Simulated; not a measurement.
## Phonons of Hf2Ti in the C11b ordering

The plan: relax Hf2Ti in the C11b ordering, check its phonons, and, if the lattice is stable, compute its Eliashberg function and ρ(T).

Method: DFT PBE, scalar-relativistic, plane waves, PAW.

The structure was built from a prototype and need not be the compound's stable phase.

### 1. The structure

The structure is tetragonal, space group I4/mmm (No. 139). The conventional cell has a = 3.468 Å, b = 3.468 Å, c = 10.403 Å, α = 90.00°, β = 90.00°, γ = 90.00°. Nearest to Ti lie 8 Hf at 3.00 Å. Nearest to Hf lie 4 Hf at 3.00 Å and 4 Ti at 3.00 Å. Farther neighbours are not listed.

### 2. Rough relaxation

Large forces or a large pressure at the start call for a first relaxation with loose thresholds.

Input file input.yaml:

```yaml
crystal:
  lattice:
    - [3.46767, 0.0, 0.0]
    - [0.0, 3.46767, 0.0]
    - [1.73384, 1.73384, 5.20151]
  atoms:
    - { symbol: Ti, position: [0.0, 0.0, 0.0] }
    - { symbol: Hf, position: [0.66666667, 0.66666667, 0.66666667] }
    - { symbol: Hf, position: [0.33333333, 0.33333333, 0.33333333] }
kpoints:
  mp_grid: { grid: [6, 6, 6] }
hamiltonian:
  xc: pbe
scf:
  occupations: { method: gaussian, width: 0.1 }
output:
  forces: true
  stress: true
  eigenvalues: true
relax:
  adjacent_minimum: "off"
  f_tol: 0.05
  max_steps: 80
  cell: { stress_tol: 0.5 }
```

Command:

```bash
$ dft run input.yaml --threads 4 --pin off --max-ram 8192MiB --backend cpu --events-out ev --progress --plain --runs-dir out
```

Numbers of over 12 decimals in the logs are rounded to 6 here.

Output:

```text
The last accepted step is kept in <dir> (removed where the run ends without a failure and the disk answers)
Engine: dft, aarch64-unknown-linux-gnu
Pseudopotentials: kind: paw
Pseudopotential: Ti, paw, valence charge 12, recommended cutoff 420 eV (normal), Ti.paw
Pseudopotential: Hf, paw, valence charge 26, recommended cutoff 420 eV (normal), Hf.paw
Functional definition: PBE
  parameter kappa = 0.804
  parameter beta = 0.066725
  exchange = pbe_x(kappa = kappa, mu = beta*pi^2/3)
  correlation = pbe_c(beta = beta)
Crystal: 3 atoms, lattice volume = 62.547 Å³
Basis set: ecut = 420 eV, 1209 PW (Γ), exchange–correlation on 48×48×80 points (8 copies of the dense FFT grid, shifted against one another)
Bands: 39, of which v1, the nominal top of the filled ones, is band 32 counted from 1 (31 counted from 0)
Symmetry: 16 space group operations
Space group: I4/mmm (ITA 139), of the structure as read, at distance tolerance 4.0e-5 Å
k-points: 30 of 216
Non-local potential: Ti, projectors of the file, l = 0: 3, l = 1: 2, l = 2: 3, l = 3: 1
Non-local potential: Hf, projectors of the file, l = 0: 3, l = 1: 2, l = 2: 2, l = 3: 3
PAW form: soft (Blöchl's): semilocal exchange-correlation on the pseudo side does not see the compensation charge
PAW one-centre angular grid: Ti, 590 points (default); XC on 64 Gauss nodes
PAW one-centre angular grid: Hf, 590 points (default); XC on 64 Gauss nodes
Initial density: superposition of atomic densities (neutral atoms: chi_scale 0, normalization atom), corrected by the library's trained network
Initial wavefunctions: pseudopotential atomic-orbital guess
Functional: x = pbe(κ = 0.804, μ = 0.219515), c = pbe(β = 0.066725)
SCF iter   1: F=—  HF=-33941.885081 eV  |F-HF|=—  |Δ(HF+E_count)|=         —  Δρ=3.32e-3  dr2=8.27e-3  ethr=1.77e-3  ⟨swp⟩=3.6  Hψ=3502  notcnv=0
preconditioner: auto → Kerker (q_TF=auto, 2.739 Å⁻¹)  [metal: Δε(μ)=0.014 eV  Ē_g=17.369 eV  σ=0.100 eV  W_gap=0.08  n_scr=24 (ndim 8)  ℏωp=35.8 eV  f_vac=0.000  D(μ)=6.42/eV (n_scr^D=78)]
SCF iter   2: F=—  HF=-33941.884516 eV  |F-HF|=—  |Δ(HF+E_count)|=   5.65e-4  Δρ=1.81e-3  dr2=2.27e-3  ethr=1.29e-5  ⟨swp⟩=1.6  Hψ=1461  notcnv=0
SCF iter   3: F=—  HF=-33941.884254 eV  |F-HF|=—  |Δ(HF+E_count)|=   2.62e-4  Δρ=3.31e-4  dr2=5.32e-5  ethr=3.55e-6  ⟨swp⟩=2.5  Hψ=1907  notcnv=0
SCF iter   4: F=—  HF=-33941.884208 eV  |F-HF|=—  |Δ(HF+E_count)|=   4.58e-5  Δρ=1.95e-4  dr2=2.52e-5  ethr=8.32e-8  ⟨swp⟩=2.2  Hψ=2105  notcnv=0
SCF iter   5: F=—  HF=-33941.884199 eV  |F-HF|=—  |Δ(HF+E_count)|=   8.54e-6  Δρ=7.01e-5  dr2=3.45e-6  ethr=3.94e-8  ⟨swp⟩=2.0  Hψ=1680  notcnv=0
SCF iter   6: F=—  HF=-33941.884199 eV  |F-HF|=—  |Δ(HF+E_count)|=   4.06e-7  Δρ=1.20e-5  dr2=1.02e-7  ethr=5.38e-9  ⟨swp⟩=2.0  Hψ=1304  notcnv=0
SCF iter   7: F=-33941.884199 eV  HF=-33941.884199 eV  |F-HF|=4.10e-9  |Δ(HF+E_count)|=   2.00e-8  Δρ=3.20e-6  dr2=3.87e-9  ethr=1.56e-10  ⟨swp⟩=7.6  Hψ=5166  notcnv=0
SCF 1 converged in 7 iterations: F = -33941.884199 eV  dr2 = 3.87e-9
  greatest PAW one-centre occupation: 0.999 electrons in one spin orbital (limit 2), on the Ti atom at site 0 (counted from 0), in its partial waves of l = 0
relax step   1: F+E_penalty+E_count = -33941.88419899 eV  Δ(F+E_penalty+E_count) = +0.000e0 eV  max|allowed force component| = 8.466e-1 eV/Å  Δτ_max = 0.0000 Å  P = -1.127 GPa  Ω = 62.547 Å³  (7 SCF iters, dr2 threshold 1.00e-7 eV, accepted)
Crystal: 3 atoms, lattice volume = 60.943 Å³
Basis set: ecut = 420 eV, 1193 PW (Γ), exchange–correlation on 48×48×80 points (8 copies of the dense FFT grid, shifted against one another)
Initial density: handed on by an earlier stage of this run
Initial wavefunctions: those handed on with the density
SCF iter   1: F=—  HF=-33942.470890 eV  |F-HF|=—  |Δ(HF+E_count)|=         —  Δρ=6.56e-2  dr2=8.45e0  ethr=3.10e-3  ⟨swp⟩=7.0  Hψ=4144  notcnv=0
preconditioner: auto → Kerker (q_TF=auto, 2.751 Å⁻¹)  [metal: Δε(μ)=0.030 eV  Ē_g=17.374 eV  σ=0.100 eV  W_gap=0.17  n_scr=24 (ndim 8)  ℏωp=36.2 eV  f_vac=0.000  D(μ)=4.73/eV (n_scr^D=54)]
SCF iter   2: F=—  HF=-33942.004849 eV  |F-HF|=—  |Δ(HF+E_count)|=   4.66e-1  Δρ=2.69e-2  dr2=1.69e0  ethr=3.10e-3  ⟨swp⟩=2.1  Hψ=1565  notcnv=0  defer=43
SCF iter   3: F=—  HF=-33941.871952 eV  |F-HF|=—  |Δ(HF+E_count)|=   1.33e-1  Δρ=4.10e-3  dr2=2.38e-2  ethr=2.64e-3  ⟨swp⟩=2.0  Hψ=1343  notcnv=0  defer=43
SCF iter   4: F=—  HF=-33941.870073 eV  |F-HF|=—  |Δ(HF+E_count)|=   1.88e-3  Δρ=2.17e-3  dr2=2.21e-3  ethr=3.72e-5  ⟨swp⟩=2.1  Hψ=2063  notcnv=0  defer=40
SCF iter   5: F=—  HF=-33941.867926 eV  |F-HF|=—  |Δ(HF+E_count)|=   2.15e-3  Δρ=8.95e-4  dr2=5.16e-4  ethr=3.45e-6  ⟨swp⟩=2.0  Hψ=2005  notcnv=0  defer=40
SCF iter   6: F=—  HF=-33941.867813 eV  |F-HF|=—  |Δ(HF+E_count)|=   1.14e-4  Δρ=2.79e-4  dr2=5.69e-5  ethr=8.06e-7  ⟨swp⟩=3.0  Hψ=1922  notcnv=0  defer=40
SCF iter   7: F=—  HF=-33941.867775 eV  |F-HF|=—  |Δ(HF+E_count)|=   3.74e-5  Δρ=9.28e-5  dr2=6.77e-6  ethr=8.90e-8  ⟨swp⟩=2.1  Hψ=1754  notcnv=0  defer=40
SCF iter   8: F=-33941.867774 eV  HF=-33941.867774 eV  |F-HF|=1.08e-7  |Δ(HF+E_count)|=   1.23e-6  Δρ=1.58e-5  dr2=1.61e-7  ethr=4.69e-10  ⟨swp⟩=8.6  Hψ=5844  notcnv=0
the search or the solves at the SCF's close seem to have found levels that the self-consistency loop had missed (the run counts 1). By its estimate they hold under 1e-12 electrons; where the run keeps them, the occupations were computed again with them
SCF 2 converged in 8 iterations: F = -33941.867774 eV  dr2 = 1.61e-7
relax step   2: F+E_penalty+E_count = -33941.86777390 eV  Δ(F+E_penalty+E_count) = +1.643e-2 eV  max|allowed force component| = 1.039e0 eV/Å  Δτ_max = 0.1908 Å  P = +2.694 GPa  Ω = 60.943 Å³  energy of the carried Pulay correction = +2.917e-4 eV  (8 SCF iters, dr2 threshold 3.00e-7 eV, rejected (line search))
Crystal: 3 atoms, lattice volume = 62.231 Å³
iter 1 solved again at ethr=2.28e-3 eV; its pass at ethr=3.10e-3 eV (dr2=1.46e0 eV) is discarded
SCF iter   1: F=—  HF=-33942.116191 eV  |F-HF|=—  |Δ(HF+E_count)|=         —  Δρ=2.59e-2  dr2=1.49e0  ethr=2.28e-3  ⟨swp⟩=1.0  Hψ=5639  notcnv=0
preconditioner: auto → Kerker (q_TF=auto, 2.741 Å⁻¹)  [metal: Δε(μ)=0.006 eV  Ē_g=17.645 eV  σ=0.100 eV  W_gap=0.04  n_scr=24 (ndim 8)  ℏωp=35.8 eV  f_vac=0.000  D(μ)=5.80/eV (n_scr^D=78)]
SCF iter   2: F=—  HF=-33942.014940 eV  |F-HF|=—  |Δ(HF+E_count)|=   1.01e-1  Δρ=1.34e-2  dr2=4.52e-1  ethr=2.28e-3  ⟨swp⟩=2.0  Hψ=1362  notcnv=0
SCF iter   3: F=—  HF=-33941.970330 eV  |F-HF|=—  |Δ(HF+E_count)|=   4.46e-2  Δρ=2.30e-3  dr2=3.68e-3  ethr=7.06e-4  ⟨swp⟩=2.1  Hψ=1460  notcnv=0
SCF iter   4: F=—  HF=-33941.969752 eV  |F-HF|=—  |Δ(HF+E_count)|=   5.78e-4  Δρ=1.42e-3  dr2=1.33e-3  ethr=5.76e-6  ⟨swp⟩=2.0  Hψ=2215  notcnv=0
SCF iter   5: F=—  HF=-33941.968842 eV  |F-HF|=—  |Δ(HF+E_count)|=   9.11e-4  Δρ=5.42e-4  dr2=2.66e-4  ethr=2.08e-6  ⟨swp⟩=2.0  Hψ=1725  notcnv=0
SCF iter   6: F=—  HF=-33941.968702 eV  |F-HF|=—  |Δ(HF+E_count)|=   1.40e-4  Δρ=1.13e-4  dr2=1.26e-5  ethr=4.15e-7  ⟨swp⟩=2.0  Hψ=2068  notcnv=0
SCF iter   7: F=—  HF=-33941.968661 eV  |F-HF|=—  |Δ(HF+E_count)|=   4.08e-5  Δρ=3.40e-5  dr2=6.92e-7  ethr=1.98e-8  ⟨swp⟩=2.0  Hψ=2108  notcnv=0
SCF iter   8: F=—  HF=-33941.968663 eV  |F-HF|=—  |Δ(HF+E_count)|=   2.05e-6  Δρ=7.42e-6  dr2=2.24e-8  ethr=1.08e-9  ⟨swp⟩=2.1  Hψ=1837  notcnv=0
SCF iter   9: F=—  HF=-33941.968663 eV  |F-HF|=—  |Δ(HF+E_count)|=   2.33e-8  Δρ=2.37e-6  dr2=3.48e-9  ethr=4.69e-12  ⟨swp⟩=6.0  Hψ=4708  notcnv=0
SCF iter  10: F=-33941.968663 eV  HF=-33941.968663 eV  |F-HF|=1.16e-10  |Δ(HF+E_count)|=   4.12e-9  Δρ=6.57e-7  dr2=1.88e-10  ethr=4.69e-12  ⟨swp⟩=4.8  Hψ=4272  notcnv=0
the search or the solves at the SCF's close seem to have found levels that the self-consistency loop had missed (the run counts 1). By its estimate they hold under 1e-12 electrons; where the run keeps them, the occupations were computed again with them
SCF 3 converged in 10 iterations: F = -33941.968663 eV  dr2 = 1.88e-10
relax step   3: F+E_penalty+E_count = -33941.96866289 eV  Δ(F+E_penalty+E_count) = -8.446e-2 eV  max|allowed force component| = 7.519e-2 eV/Å  Δτ_max = 0.0879 Å  P = -0.882 GPa  Ω = 62.231 Å³  energy of the carried Pulay correction = +5.687e-5 eV  (10 SCF iters, accepted)
[...]
relax step   4: F+E_penalty+E_count = -33941.97094442 eV  Δ(F+E_penalty+E_count) = -2.282e-3 eV  max|allowed force component| = 1.605e-2 eV/Å  Δτ_max = 0.0093 Å  P = +0.299 GPa  Ω = 61.530 Å³  energy of the carried Pulay correction = +1.842e-4 eV  (6 SCF iters, dr2 threshold 3.00e-7 eV, accepted)
Initial wavefunctions: pseudopotential atomic-orbital guess (no wavefunctions were taken with the density)
iter 1 solved again at ethr=1.08e-9 eV; its pass at ethr=3.10e-3 eV (dr2=6.89e-7 eV) is discarded
SCF iter   1: F=—  HF=-33941.970766 eV  |F-HF|=—  |Δ(HF+E_count)|=         —  Δρ=2.38e-5  dr2=1.73e-7  ethr=1.08e-9  ⟨swp⟩=4.1  Hψ=7577  notcnv=0
preconditioner: auto → Kerker (q_TF=auto, 2.746 Å⁻¹)  [metal: Δε(μ)=0.025 eV  Ē_g=17.497 eV  σ=0.100 eV  W_gap=0.14  n_scr=24 (ndim 8)  ℏωp=36.1 eV  f_vac=0.000  D(μ)=5.81/eV (n_scr^D=78)]
SCF iter   2: F=—  HF=-33941.970739 eV  |F-HF|=—  |Δ(HF+E_count)|=   2.71e-5  Δρ=1.81e-5  dr2=1.64e-7  ethr=2.71e-10  ⟨swp⟩=2.9  Hψ=2322  notcnv=0
SCF iter   3: F=—  HF=-33941.970739 eV  |F-HF|=—  |Δ(HF+E_count)|=   2.07e-8  Δρ=1.07e-5  dr2=5.93e-8  ethr=2.56e-10  ⟨swp⟩=2.0  Hψ=1606  notcnv=0
SCF iter   4: F=—  HF=-33941.970739 eV  |F-HF|=—  |Δ(HF+E_count)|=   2.76e-9  Δρ=2.18e-6  dr2=3.66e-9  ethr=9.27e-11  ⟨swp⟩=2.0  Hψ=1322  notcnv=0
iter 5 did not close the SCF: its close was put off for the readings that it lacked (scf_convergence_deferred on its scf_iter line)
SCF iter   5: F=-33941.970739 eV  HF=-33941.970739 eV  |F-HF|=1.24e-10  |Δ(HF+E_count)|=  4.00e-10  Δρ=5.86e-7  dr2=2.27e-10  ethr=5.72e-12  ⟨swp⟩=2.0  Hψ=2115  notcnv=0
SCF iter   6: F=-33941.970739 eV  HF=-33941.970739 eV  |F-HF|=7.28e-12  |Δ(HF+E_count)|=  6.55e-11  Δρ=1.21e-7  dr2=9.41e-12  ethr=1.00e-12  ⟨swp⟩=2.3  Hψ=3944  notcnv=0
SCF 5 converged in 6 iterations: F = -33941.970739 eV  dr2 = 9.41e-12
relax step   5: F+E_penalty+E_count = -33941.97073851 eV  Δ(F+E_penalty+E_count) = +2.059e-4 eV  max|allowed force component| = 1.641e-2 eV/Å  Δτ_max = 0.0000 Å  P = +0.301 GPa  Ω = 61.530 Å³  stress off target by 4.70e-1 GPa  SCF on the basis re-selected at this cell (its energy is not comparable with the rows above)  (6 SCF iters)
basis re-selected at this cell: Δ(F+E_penalty+E_count) = +2.059e-4 eV, ΔP = +0.002 GPa vs the last step (what re-selecting the basis moved, of the pressure what is left beyond the Pulay correction that the steps carried, after the strain that the cell walked since its last selection, with what the two solves' SCF thresholds leave and, on support functions, any second-order correction that the steps lacked; it is no m [...]
SCF converged after 6 iterations
Free energy (F): -33941.970739 eV
Harris-Foulkes:  -33941.970739 eV  (|F-HF|=7.28e-12)
Internal energy: -33941.941705 eV  (E = F + TS)
E sigma→0 (E₀):  -33941.956222 eV
Entropy (-TS):   -0.029034 eV (-9.678 meV/atom)
Fermi energy:    17.962878 eV
--- Per-component energies (eV) ---
  E_band       = -106.688772
  E_kinetic    = 1122.948326
  E_local      = -11376.566135  (includes V_loc(G=0)·N_el)
  E_nonlocal   = -2480.122194
  E_hartree    = 5304.799245
  E_xc         = -698.039600
  E_vxc        = -654.834663  (∫ρ·V_xc dr)
  E_paw        = -14903.574613  (= ΣΔE_a)
  E_vpaw       = 2672.287273  (= ΣTr[D̂ρ^β])
  E_aug_tail   = 0.000130  (compensation charges beyond the density's cutoff)
  E_ewald      = -10911.386862
  E_smearing   = -0.029034  (= −TS)
  E_closure    = 0.000000  (closes the sum)
  Σ components = -33941.970739   (vs F -33941.970739, Δ=0.00e0)
--- Forces (eV/Å), atoms counted from 1 ---
  atom   1  Ti     0.00000000    -0.00000000     0.00000000
  atom   2  Hf    -0.00000001    -0.00000001    -0.01641265
  atom   3  Hf     0.00000001     0.00000001     0.01641265
  max |Σ_I F_I| component: 6.94e-18 eV/Å
--- Stress (GPa, compression-positive) ---
        0.469548      -0.000000      -0.000000
       -0.000000       0.469548      -0.000000
       -0.000000      -0.000000      -0.035265
  P = ⅓ Tr σ = 0.3013 GPa (3.013 kbar)
--- Band table (eV; the first three rows and the last of 30) ---
  k-point 0: bands = [... 28 lower, 16.4005, 16.5568, 16.7018, 19.0115, 19.1588, 19.1588, 20.4693, 20.4693, ... 3 higher]
  k-point 1: bands = [... 28 lower, 16.0001, 16.1353, 17.4699, 19.0783, 19.1238, 19.1238, 19.8594, 19.8594, ... 3 higher]
  k-point 2: bands = [... 28 lower, 15.6163, 15.7183, 18.4674, 19.0560, 19.0560, 19.2372, 19.4081, 19.4081, ... 3 higher]
  k-point 29: bands = [... 28 lower, 16.8458, 17.1415, 17.2755, 17.6591, 17.7152, 18.3284, 18.8274, 20.6304, ... 3 higher]
--- Relaxed structure (4 steps of the walk, 3 accepted, 1 SCFs on fresh bases) ---
  F+E_penalty+E_count = -33941.97073851 eV   max|allowed force component| = 1.641e-2 eV/Å   (the final SCF, on the basis selected at the relaxed cell)
  cell:  # Å, volume = 61.5296 Å³
    - [3.459696, -3.9960323145491257e-13, -1.6628327358593107e-6]
    - [-3.996032314547614e-13, 3.459696, -1.6628327358589975e-6]
    - [1.729851, 1.729851, 5.140529]
  atoms:
    - { symbol: Ti, position: [-4.4467121390058175e-19, -4.446711343869974e-19, 8.893435308728143e-19] }
    - { symbol: Hf, position: [0.657322, 0.657322, 0.685355] }
    - { symbol: Hf, position: [0.342678, 0.342678, 0.314645] }
```

Wall time 5.8 s (4 threads of Arm Neoverse V2, shared host); peak memory 0.41 GiB; 21 s of CPU time.

Step by step:

```csv
step,energy less that of the first step (eV),largest force component (eV/Å),pressure (GPa),volume (Å³)
1,0.0000,0.8466,-1.13,62.55
2,0.0164,1.0393,2.69,60.94
3,-0.0845,0.0752,-0.88,62.23
4,-0.0867,0.0161,0.30,61.53
5*,-0.0865,0.0164,0.30,61.53
```

Relaxation steps marked * repeat the geometry before them on a plane-wave basis chosen anew for their cell, so energy and pressure can jump there. Relaxation step 2 was tried and not accepted.

The run keeps the 16 symmetry operations that it works with, so distortions that break them were not tested.

```csv
"conventional cell, symmetrised",before,after,change
a (Å),3.468,3.460,-0.2 %
b (Å),3.468,3.460,-0.2 %
c (Å),10.403,10.281,-1.2 %
volume (Å³/atom),20.85,20.51,-1.6 %
```

The atoms that moved most (Å, as changes of fractional coordinates times the final cell):

```csv
atom,dx,dy,dz,length
Hf3,0.000,0.000,-0.096,0.096
Hf2,0.000,0.000,0.096,0.096
```

Final coordinates:

```xyz
3
Lattice="3.4597 0.0000 0.0000 0.0000 3.4597 0.0000 1.7299 1.7299 5.1405" Properties=species:S:1:pos:R:3 pbc="T T T"
Ti    0.0000    0.0000    0.0000
Hf    3.4597    3.4597    3.5231
Hf    1.7298    1.7298    1.6174
```

This step gave:

```yaml
pressure: 0.3013 GPa
volume_per_atom: 20.51 Å³
metallic_on_mesh: yes
gap_on_the_k_mesh: 0 eV
```

The largest force is now 0.016 eV/Å and the largest stress component 0.47 GPa.

### 3. Relaxing cell and atoms

Lattice constant and positions set the bands and the force constants, so the cell is relaxed first.

input.yaml, the sections that differ from step 2:

```yaml
crystal:
  lattice:
    - [3.4596964415, 0.0, -1.6628e-06]
    - [0.0, 3.4596964415, -1.6628e-06]
    - [1.7298506915, 1.7298506915, 5.1405285457]
  atoms:
    - { symbol: Ti, position: [0.0, 0.0, 0.0] }
    - { symbol: Hf, position: [0.6573224319, 0.6573224319, 0.6853551361] }
    - { symbol: Hf, position: [0.3426775681, 0.3426775681, 0.3146448639] }
kpoints:
  mp_grid: { grid: [10, 10, 10] }
relax:
  adjacent_minimum: "off"
  f_tol: 0.005
  max_steps: 80
  cell: { stress_tol: 0.05 }
# hamiltonian, scf, output: as in step 2
```

Output:

```text
[the first part of the log is left out]
  E_vxc        = -654.801716  (∫ρ·V_xc dr)
  E_paw        = -14903.587194  (= ΣΔE_a)
  E_vpaw       = 2672.134348  (= ΣTr[D̂ρ^β])
  E_aug_tail   = 0.000136  (compensation charges beyond the density's cutoff)
  E_ewald      = -10880.014586
  E_smearing   = -0.027488  (= −TS)
  E_closure    = 0.000000  (closes the sum)
  Σ components = -33942.007239   (vs F -33942.007239, Δ=0.00e0)
--- Forces (eV/Å), atoms counted from 1 ---
  atom   1  Ti     0.00000000     0.00000000     0.00000000
[...]
P = ⅓ Tr σ = -0.0059 GPa (-0.059 kbar)
--- Band table (eV; the first three rows and the last of 102) ---
[...]
--- Relaxed structure (11 steps of the walk, 9 accepted, 1 SCFs on fresh bases) ---
[...]
cell:  # Å, volume = 61.8668 Å³
    - [3.603311, -4.1619807968702844e-13, -1.731861863663296e-6]
    - [-4.1619807968454927e-13, 3.603311, -1.731861863658138e-6]
    - [1.801658, 1.801658, 4.764900]
  atoms:
    - { symbol: Ti, position: [0, 0, 0] }
    - { symbol: Hf, position: [0.658961, 0.658961, 0.682079] }
    - { symbol: Hf, position: [0.341039, 0.341039, 0.317921] }
```

Wall time 39 s (4 threads); peak memory 0.53 GiB; 2.5 min of CPU time.

Relaxation path:

```csv
step,energy less that of the first step (eV),largest force component (eV/Å),pressure (GPa),volume (Å³)
1,0.0000,0.0171,0.39,61.53
2,0.0002,0.0132,-0.47,62.05
3,-0.0003,0.0000,0.03,61.75
4,-0.0005,0.0092,-0.03,61.79
5,-0.0006,0.0061,-0.06,61.81
6,-0.0022,0.0158,-0.14,61.89
7,-0.0092,0.0429,-0.09,61.95
8,-0.0249,0.1648,0.07,61.88
9,-0.0187,0.0897,0.62,61.51
10,-0.0302,0.0332,0.15,61.78
11,-0.0304,0.0013,-0.01,61.87
12,-0.0305,0.0012,-0.01,61.87
```

The log counts 1 steps on a newly chosen plane-wave basis, not all of them marked here; energy and pressure can jump at such steps. Relaxation steps 2, 9 were tried and not accepted.

```csv
"conventional cell, symmetrised",before,after,change
a (Å),3.460,3.603,+4.2 %
b (Å),3.460,3.603,+4.2 %
c (Å),10.281,9.530,-7.3 %
volume (Å³/atom),20.51,20.62,+0.5 %
```

The atoms that moved most (Å, as changes of fractional coordinates times the final cell):

```csv
atom,dx,dy,dz,length
Hf3,0.000,0.000,0.016,0.016
Hf2,0.000,0.000,-0.016,0.016
```

Final coordinates:

```xyz
3
Lattice="3.6033 0.0000 0.0000 0.0000 3.6033 0.0000 1.8017 1.8017 4.7649" Properties=species:S:1:pos:R:3 pbc="T T T"
Ti    0.0000    0.0000    0.0000
Hf    3.6033    3.6033    3.2500
Hf    1.8017    1.8017    1.5149
```

This step gave:

- pressure: -0.005867 GPa
- volume per atom: 20.62 Å³

The largest force is now 0.0012 eV/Å and the largest stress component 0.013 GPa.

### 4. Tight relaxation

Residual forces and stress shift phonon frequencies, so the cell is relaxed again, with tight thresholds and the mesh and smearing of this input.

Input file input.yaml:

```yaml
crystal:
  lattice:
    - [3.6033113878, 0.0, -1.7319e-06]
    - [0.0, 3.6033113878, -1.7319e-06]
    - [1.8016579841, 1.8016579841, 4.7648996105]
  atoms:
    - { symbol: Ti, position: [0.0, 0.0, 0.0] }
    - { symbol: Hf, position: [0.658960665, 0.658960665, 0.68207867] }
    - { symbol: Hf, position: [0.341039335, 0.341039335, 0.31792133] }
kpoints:
  mp_grid: { grid: [8, 8, 8] }
hamiltonian:
  xc: pbe
scf:
  occupations: { method: methfessel_paxton, width: 0.2 }
output:
  forces: true
  stress: true
  eigenvalues: true
relax:
  adjacent_minimum: "off"
  f_tol: 0.001
  max_steps: 60
  cell: { stress_tol: 0.01 }
```

Output:

```text
[the first part of the log is left out]
  E_vxc        = -654.792847  (∫ρ·V_xc dr)
  E_paw        = -14903.583843  (= ΣΔE_a)
  E_vpaw       = 2672.141790  (= ΣTr[D̂ρ^β])
  E_aug_tail   = 0.000136  (compensation charges beyond the density's cutoff)
  E_ewald      = -10878.920157
  E_smearing   = -0.003960  (= −TS)
  E_closure    = -0.000000  (closes the sum)
  Σ components = -33941.989751   (vs F -33941.989751, Δ=0.00e0)
--- Forces (eV/Å), atoms counted from 1 ---
  atom   1  Ti     0.00000000    -0.00000000     0.00000000
[...]
P = ⅓ Tr σ = 0.0026 GPa (0.026 kbar)
--- Band table (eV; the first three rows and the last of 59) ---
[...]
--- Relaxed structure (4 steps of the walk, 3 accepted, 1 SCFs on fresh bases) ---
[...]
cell:  # Å, volume = 61.8690 Å³
    - [3.604048, -4.1629486645578915e-13, -1.7322509581772077e-6]
    - [-4.162948664557524e-13, 3.604048, -1.7322509581771312e-6]
    - [1.802026, 1.802026, 4.763125]
  atoms:
    - { symbol: Ti, position: [0, 0, 0] }
    - { symbol: Hf, position: [0.659225, 0.659225, 0.681550] }
    - { symbol: Hf, position: [0.340775, 0.340775, 0.318450] }
```

It took 8.9 s on 4 threads; peak memory 0.47 GiB.

Little changed from the start: no atom moved by 0.005 Å and no cell edge by 0.1 %.

This step gave:

* pressure: 0.002641 GPa

The largest force is now 2.7e-4 eV/Å and the largest stress component 0.0059 GPa, small enough for phonons.

(Part 1 of 2 ends here.)

[Logs are printed without paths, hosts, clocks, repeated set-up lines and the standing remarks that a program may print on its own settings, such as how far it seeks lower states.]

[Hosts, paths, dates, database ids (printed as entryN), source tags and the programs' standing remarks are cut or masked in the printed files.]
